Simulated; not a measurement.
# What other settings do to the phonons of Sr2PH (built on the sites of a database entry of Sr2HN)

Which inputs matter for the phonons of Sr2PH (built on the sites of a database entry of Sr2HN), and which break the run?

Program: an electronic-structure code. Level of theory: DFT PBEsol, scalar-relativistic, plane waves, PAW. Results are calculated unless marked as measured.

The structure was built from a prototype and need not be the compound's stable phase.

### 1. The structure

It takes space group R-3m (No. 166, trigonal). The conventional cell has a = 4.337 Å, b = 4.337 Å, c = 18.704 Å, α = 90.00°, β = 90.00°, γ = 120.00°. Nearest to Sr lie 3 P at 2.94 Å and 3 H at 2.95 Å. Nearest to H lie 6 Sr at 2.95 Å. Nearest to P lie 6 Sr at 2.94 Å. Farther neighbours are not listed.

### 2. Modes at Γ

The cell comes from relaxations at this level that are not shown. The zone centre comes first: it holds the modes that light can see, as far as symmetry allows. The response to a homogeneous field gives the Born charges and the dielectric tensor, and its change with displacement the Raman tensors.

Input file input.yaml:

```yaml
crystal:
  lattice:
    - [2.1683156486, 1.2518776234, 6.2345520272]
    - [-2.1683156486, 1.2518776234, 6.2345520272]
    - [0.0, -2.5037552468, 6.2345520272]
  atoms:
    - { symbol: Sr, position: [0.7505252743, 0.7505252743, 0.7505252743] }
    - { symbol: Sr, position: [0.2494747257, 0.2494747257, 0.2494747257] }
    - { symbol: H, position: [0.0, 0.0, 0.0] }
    - { symbol: P, position: [0.5, 0.5, 0.5] }
kpoints:
  mp_grid: { grid: [9, 9, 9] }
hamiltonian:
  xc: pbesol
scf:
  occupations: { method: fixed }
output:
  eigenvalues: true
phonons:
  method: dfpt
  dielectric: true
  rigid_motions: translations
  raman: true
```

Command:

```console
dft run input.yaml --threads 8 --pin off --max-ram 14336MiB --backend cpu --events-out ev --progress --plain --runs-dir out
```

Numbers of over 12 decimals in the logs are rounded to 6 here.

Log:

```text
Engine: dft, x86_64-unknown-linux-gnu
Pseudopotentials: kind: paw
Pseudopotential: Sr, paw, valence charge 10, recommended cutoff 420 eV (normal), Sr.paw
Pseudopotential: H, paw, valence charge 1, recommended cutoff 420 eV (normal), H.paw
Pseudopotential: P, paw, valence charge 5, recommended cutoff 420 eV (normal), P.paw
Functional definition: PBEsol
  exchange = pbesol_x
  correlation = pbesol_c
Crystal: 4 atoms, lattice volume = 101.541 Å³
Basis set: ecut = 420 eV, 2019 PW (Γ), exchange–correlation on 90×90×90 points (8 copies of the dense FFT grid, shifted against one another)
Bands: 17, of which v1, the nominal top of the filled ones, is band 13 counted from 1 (12 counted from 0)
Symmetry: 12 space group operations
k-points: 205 of 729 (irreducible under 2 space group operations, time reversal used)
Non-local potential: Sr, projectors of the file, l = 0: 3, l = 1: 2, l = 2: 2
Non-local potential: H, projectors of the file, l = 0: 2, l = 1: 1
Non-local potential: P, projectors of the file, l = 0: 2, l = 1: 2, l = 2: 2
PAW form: soft (Blöchl's): semilocal exchange-correlation on the pseudo side does not see the compensation charge
PAW frozen core: Sr, regenerated for the run's functional, and the local potential with it (the file was generated under x = pbe(κ = 0.804, μ = 0.219515), c = pbe(β = 0.066725))
PAW frozen core: P, regenerated for the run's functional, and the local potential with it (the file was generated under x = pbe(κ = 0.804, μ = 0.219515), c = pbe(β = 0.066725))
PAW one-centre angular grid: Sr, 110 points (default); XC on 64 Gauss nodes
PAW one-centre angular grid: H, 110 points (default); XC on 64 Gauss nodes
PAW one-centre angular grid: P, 110 points (default); XC on 64 Gauss nodes
Initial density: superposition of atomic densities (neutral atoms: chi_scale 0, normalization atom), corrected by the library's trained network
Initial wavefunctions: pseudopotential atomic-orbital guess
Functional: x = pbesol(κ = 0.804, μ = 0.123457), c = pbesol(β = 0.046)
SCF iter   1: F=—  HF=-7743.366375 eV  |F-HF|=—  |Δ(HF+E_count)|=         —  Δρ=4.78e-3  dr2=3.47e-2  ethr=1.77e-3  ⟨swp⟩=6.4  Hψ=19085  notcnv=0  defer=315
preconditioner: auto → Resta (q_TF=auto, 2.174 Å⁻¹)  ε∞=2.7  [insulator: Δε(μ)=1.294 eV  Ē_g=13.208 eV  n_scr=22 (ndim 8)  ℏωp=17.3 eV  f_vac=0.000  ε∞_Penn≈2.7]
SCF iter   2: F=—  HF=-7743.357731 eV  |F-HF|=—  |Δ(HF+E_count)|=   8.64e-3  Δρ=1.73e-3  dr2=3.92e-3  ethr=1.33e-4  ⟨swp⟩=2.6  Hψ=6961  notcnv=0  defer=408
SCF iter   3: F=—  HF=-7743.357067 eV  |F-HF|=—  |Δ(HF+E_count)|=   6.65e-4  Δρ=4.27e-4  dr2=2.55e-4  ethr=1.51e-5  ⟨swp⟩=2.1  Hψ=4749  notcnv=0  defer=409
SCF iter   4: F=—  HF=-7743.357096 eV  |F-HF|=—  |Δ(HF+E_count)|=   2.93e-5  Δρ=1.33e-4  dr2=1.87e-5  ethr=9.80e-7  ⟨swp⟩=2.8  Hψ=5685  notcnv=0  defer=407
SCF iter   5: F=—  HF=-7743.357102 eV  |F-HF|=—  |Δ(HF+E_count)|=   5.68e-6  Δρ=1.85e-5  dr2=3.14e-7  ethr=7.21e-8  ⟨swp⟩=2.1  Hψ=4464  notcnv=0  defer=396
SCF iter   6: F=—  HF=-7743.356913 eV  |F-HF|=—  |Δ(HF+E_count)|=   1.88e-4  Δρ=4.64e-6  dr2=2.52e-8  ethr=1.21e-9  ⟨swp⟩=2.4  Hψ=6537  notcnv=0  defer=390
SCF iter   7: F=—  HF=-7743.356913 eV  |F-HF|=—  |Δ(HF+E_count)|=   1.34e-8  Δρ=1.60e-6  dr2=4.81e-9  ethr=9.71e-11  ⟨swp⟩=2.4  Hψ=5974  notcnv=0  defer=381
SCF iter   8: F=-7743.356913 eV  HF=-7743.356913 eV  |F-HF|=4.64e-11  |Δ(HF+E_count)|=  2.01e-10  Δρ=2.34e-7  dr2=4.72e-11  ethr=1.00e-12  ⟨swp⟩=15.2  Hψ=38609  notcnv=0
SCF 1 converged in 8 iterations: F = -7743.356913 eV  dr2 = 4.72e-11
  greatest PAW one-centre occupation: 0.987 electrons in one spin orbital (limit 2), on the Sr atom at site 1 (counted from 0), in its partial waves of l = 0
NSCF: frozen V_eff on 10 k-points
DFPT response loops at Γ: preconditioner auto → Resta (q_TF=auto, 2.174 Å⁻¹)  ε∞=6.6 (no band partly filled); β = 1.00, the filter's whole step (`scf.mixing.beta` (0.50) is not read by the response loops at its default; to damp them type it under 1.00, their step now; it binds the ground state too); Broyden in place of MSR1
── the response to a field inside a basis, on 10×10×10 k-points: an SCF that follows is theirs, and a resumed run solves both again ──
Bands: 14, of which v1, the nominal top of the filled ones, is band 13 counted from 1 (12 counted from 0)
k-points: 110
Initial density: handed on by an earlier stage of this run
Initial wavefunctions: pseudopotential atomic-orbital guess (no wavefunctions were taken with the density)
Eigensolver: Dense (110 Hₖ)
SCF iter   1: F=—  HF=-7743.353538 eV  |F-HF|=—  |Δ(HF+E_count)|=         —  Δρ=7.54e-5  dr2=1.41e-6  ethr=1.00e-1
preconditioner: auto → Resta (q_TF=auto, 2.174 Å⁻¹)  ε∞=3.1  [insulator: Δε(μ)=1.317 eV  Ē_g=12.024 eV  n_scr=22 (ndim 8)  ℏωp=17.3 eV  f_vac=0.000  ε∞_Penn≈3.1]
SCF iter   2: F=—  HF=-7743.353540 eV  |F-HF|=—  |Δ(HF+E_count)|=   1.58e-6  Δρ=3.93e-5  dr2=3.92e-7  ethr=5.43e-9
SCF iter   3: F=—  HF=-7743.353541 eV  |F-HF|=—  |Δ(HF+E_count)|=   7.10e-7  Δρ=3.02e-6  dr2=7.87e-9  ethr=1.51e-9
SCF iter   4: F=—  HF=-7743.353541 eV  |F-HF|=—  |Δ(HF+E_count)|=   4.30e-9  Δρ=7.24e-7  dr2=7.88e-10  ethr=3.03e-11
SCF iter   5: F=-7743.353541 eV  HF=-7743.353541 eV  |F-HF|=2.36e-11  |Δ(HF+E_count)|=  2.27e-11  Δρ=2.09e-7  dr2=4.22e-11  ethr=3.03e-12
SCF 1 converged in 5 iterations: F = -7743.353541 eV  dr2 = 4.22e-11
DFPT response loops at Γ: preconditioner auto → Resta (q_TF=auto, 2.174 Å⁻¹)  ε∞=6.7 (no band partly filled); β = 1.00, the filter's whole step (`scf.mixing.beta` (0.50) is not read by the response loops at its default; to damp them type it under 1.00, their step now; it binds the ground state too); Broyden in place of MSR1
DFPT response loops at Γ: mixed as the last ones told, above
SCF converged after 8 iterations
Free energy (F): -7743.356913 eV
Harris-Foulkes:  -7743.356913 eV  (|F-HF|=4.64e-11)
Internal energy: -7743.356913 eV  (E = F + TS)
E sigma→0 (E₀):  -7743.356913 eV
Fermi energy:    5.715911 eV
--- Per-component energies (eV) ---
  E_band       = -208.607584
  E_kinetic    = 573.399418
  E_local      = -1459.667166  (includes V_loc(G=0)·N_el)
  E_nonlocal   = 442.296135
  E_hartree    = 361.082269
  E_xc         = -413.324331
  E_vxc        = -395.439909  (∫ρ·V_xc dr)
  E_paw        = -5843.536491  (= ΣΔE_a)
  E_vpaw       = -91.359574  (= ΣTr[D̂ρ^β])
  E_aug_tail   = -0.001015  (compensation charges beyond the density's cutoff)
  E_ewald      = -1403.920523
  E_core_change = 0.314791  (= ΣΔE_core)
  E_smearing   = -0.000000  (= −TS)
  E_closure    = -0.000000  (closes the sum)
  Σ components = -7743.356913   (vs F -7743.356913, Δ=0.00e0)
--- Band table (eV; the first three rows and the last of 205) ---
  k-point 0: bands = [... 9 lower, 2.8822, 4.1121, 5.6128, 5.6128, 9.0507, 9.0507, 9.8493, 10.5710]
  k-point 1: bands = [... 9 lower, 2.8359, 4.2518, 5.5755, 5.6246, 8.7963, 9.1149, 9.4000, 10.0167]
  k-point 2: bands = [... 9 lower, 2.8286, 4.5524, 5.3682, 5.6456, 8.1906, 8.5802, 9.3085, 9.9584]
  k-point 204: bands = [... 9 lower, 2.2718, 5.4624, 5.5132, 5.7118, 8.2689, 8.6442, 9.4399, 9.6317]
--- Phonons (Γ-DFPT): 6 representative perturbations + reference, on 205 of 729 k-points (Σ response iterations 19) ---
  k mesh reduced under 2 symmetry operations, with k and −k counted as one. Each operation leaves every solved perturbation unchanged. A smaller set is not considered because the run solves the response to a homogeneous field
  ASR residual: 3.610e-4 → 0.000e0 eV/Å²; symmetrization residual: 5.085e-7 eV/Å²
  ASR residual per site (eV/Å²): 3.61e-4 3.61e-4 1.51e-4 3.45e-5
  Γ frequencies (cm⁻¹): 0.00 0.00 0.00 107.65 107.65 158.67 206.18 206.18 211.64 321.65 321.65 561.52
  ε∞ (high-frequency dielectric tensor):
        6.743118     0.000000     0.000000
        0.000000     6.743118     0.000000
        0.000000     0.000000     6.747440
  ε⁰ (static dielectric tensor: ions relaxed, cell fixed):
       25.434352     0.000000     0.000000
        0.000000    25.434352    -0.000000
        0.000000    -0.000000    15.952266
  ε⁰ − ε∞ (ionic part):
       18.691234     0.000000     0.000000
        0.000000    18.691234    -0.000000
        0.000000    -0.000000     9.204826
  softest optical mode at Γ: 107.65 cm⁻¹; the repairs (sum rule, projections) moved no ω² at Γ by more than (6.52 cm⁻¹)²
  Born effective charges Z* (e; rows j = field, columns β = displacement):
    site 0:
         2.34472    0.00000   -0.00000
         0.00000    2.34472   -0.00000
        -0.00000   -0.00000    2.02107
    site 1:
         2.34472    0.00000   -0.00000
         0.00000    2.34472   -0.00000
         0.00000   -0.00000    2.02107
    site 2:
        -1.32011    0.00000   -0.00000
         0.00000   -1.32011   -0.00000
         0.00000    0.00000   -1.39942
    site 3:
        -3.36933    0.00000    0.00000
        -0.00000   -3.36933    0.00000
         0.00000    0.00000   -2.64271
  Z* charge neutrality: 5.827e-4 e pre-enforcement
  solved inside a basis spanned on kpoints, on 10×10×10 k-points transformed towards the longest dipole: ε∞ is read to err by 1.9e-2, Z* by 1.1e-2 e (field_mesh: kpoints solves on kpoints); Z* is corrected for what the basis lacks
  Raman tensors (in the event stream and the table raman_tensors.tsv): an entry may err by 4.8e-1 Å², one of the second-order susceptibility by 1.1e-19 pm/V (basis, points and sum rule); their sum over the sites missed zero by 2.132e-14 Å² ahead of its enforcement
  optical modes at Γ without the LO–TO term, one row a degenerate level:
      ω (cm⁻¹)  modes    IR ((D/Å)²/amu)  static Raman (Å⁴/amu)  depolarisation
        107.65      2             0.0000                22.6275           0.750
        158.67      1             0.0000               706.6333           0.031
        206.18      2            56.9470                 0.0000               —
        211.64      1            14.2394                 0.0000               —
        321.65      2            45.5268                 0.0000               —
        561.52      1            37.9365                 0.0000               —
  optical modes at Γ + LO–TO along q̂ = [1.0000, 0.0000, 0.0000]:
      ω (cm⁻¹)  modes    IR ((D/Å)²/amu)  static Raman (Å⁴/amu)  depolarisation
        107.65      2             0.0000                22.6275           0.750
        158.67      1             0.0000               706.6333           0.031
        206.18      1            28.4735                 0.0000               —
        211.64      1            14.2394                 0.0000               —
        265.70      1             1.8027                 0.0000               —
        321.65      1            22.7634                 0.0000               —
        484.74      1            49.4342                 0.0000               —
        561.52      1            37.9365                 0.0000               —
  optical modes at Γ + LO–TO along q̂ = [0.0000, 1.0000, 0.0000]:
      ω (cm⁻¹)  modes    IR ((D/Å)²/amu)  static Raman (Å⁴/amu)  depolarisation
        107.65      2             0.0000                22.6275           0.750
        158.67      1             0.0000               706.6333           0.031
        206.18      1            28.4735                 0.0000               —
        211.64      1            14.2394                 0.0000               —
        265.70      1             1.8027                 0.0000               —
        321.65      1            22.7634                 0.0000               —
        484.74      1            49.4342                 0.0000               —
        561.52      1            37.9365                 0.0000               —
  optical modes at Γ + LO–TO along q̂ = [0.0000, 0.0000, 1.0000]:
      ω (cm⁻¹)  modes    IR ((D/Å)²/amu)  static Raman (Å⁴/amu)  depolarisation
        107.65      2             0.0000                22.6275           0.750
        158.67      1             0.0000               706.6333           0.031
        206.18      2            56.9470                 0.0000               —
        273.00      1             6.1593                 0.0000               —
        321.65      2            45.5268                 0.0000               —
        669.32      1            46.0166                 0.0000               —
```

It took 71 s on 8 threads of AMD EPYC 9R45, shared host; peak memory 2.2 GiB; 8.6 min of CPU time.

The column dr2 measures how far the density is from self-consistency, as an energy; F and HF (Harris–Foulkes) agree once it is small.

Numbers from this step:

| Quantity | Value |
| --- | --- |
| gap on the k-mesh | 1.368 eV |
| volume per atom | 25.39 Å³ |
| sum-rule residual before enforcement | 3.61e-4 eV/Å² |
| miss of the charge sum rule | 5.83e-4 e |
| estimated error of the dielectric tensor | 0.01932 |
| estimated error of the Born charges | 0.01140 e |
| point group | -3m |
| highest optical mode at the zone centre (no LO-TO term) | 561.5 cm⁻¹ |
| lowest optical zone-centre mode | 107.7 cm⁻¹ |
| mean high-frequency dielectric constant | 6.745 |
| largest Born charge (third of the trace) | -3.127 e |
| mean static dielectric constant | 22.27 |
| top of the zone-centre spectrum with the field | 669.3 cm⁻¹ |

Without the LO-TO term. Patterns of degenerate modes are one choice out of their space. Modes at Γ, with each element's share of the kinetic energy:

| mode | frequency (cm⁻¹) | symmetry | Sr % | H % | P % |
| --- | --- | --- | --- | --- | --- |
| 1 | 0.0 | acoustic | 85 | 0 | 15 |
| 2 | 0.0 | acoustic | 85 | 0 | 15 |
| 3 | 0.0 | acoustic | 85 | 0 | 15 |
| 4 | 107.7 | Eg | 100 | 0 | 0 |
| 5 | 107.7 | Eg | 100 | 0 | 0 |
| 6 | 158.7 | A1g | 100 | 0 | 0 |
| 7 | 206.2 | Eu | 15 | 12 | 73 |
| 8 | 206.2 | Eu | 15 | 12 | 73 |
| 9 | 211.6 | A2u | 15 | 3 | 82 |
| 10 | 321.6 | Eu | 1 | 87 | 12 |
| 11 | 321.6 | Eu | 1 | 87 | 12 |
| 12 | 561.5 | A2u | 0 | 97 | 3 |

Displacements in mode 4 (107.7 cm⁻¹), the largest set to 1:
```
Sr1 -1.00  0.00  0.00
Sr2  1.00  0.00  0.00
H3   0.00  0.00  0.00
P4   0.00  0.00  0.00
```

Displacements in mode 9 (211.6 cm⁻¹), the largest set to 1:
```
Sr1  0.00  0.00 -0.18
Sr2  0.00  0.00 -0.18
H3   0.00  0.00  1.00
P4   0.00  0.00  0.96
```

Before it was imposed, the acoustic sum rule was missed by 3.6e-4 eV/Å² and the charge sum rule by 5.8e-4 e. Small misses are needed for a sound result but don't prove that mesh and cutoff are converged. The lowest optical mode is real, 108 cm⁻¹.

(Part 1 of 2 ends here.)

[Logs are printed without paths, hosts, clocks, repeated set-up lines and the standing remarks that a program may print on its own settings, such as how far it seeks lower states.]

[Hosts, paths, dates, database ids (printed as entryN), source tags and the programs' standing remarks are cut or masked in the printed files.]
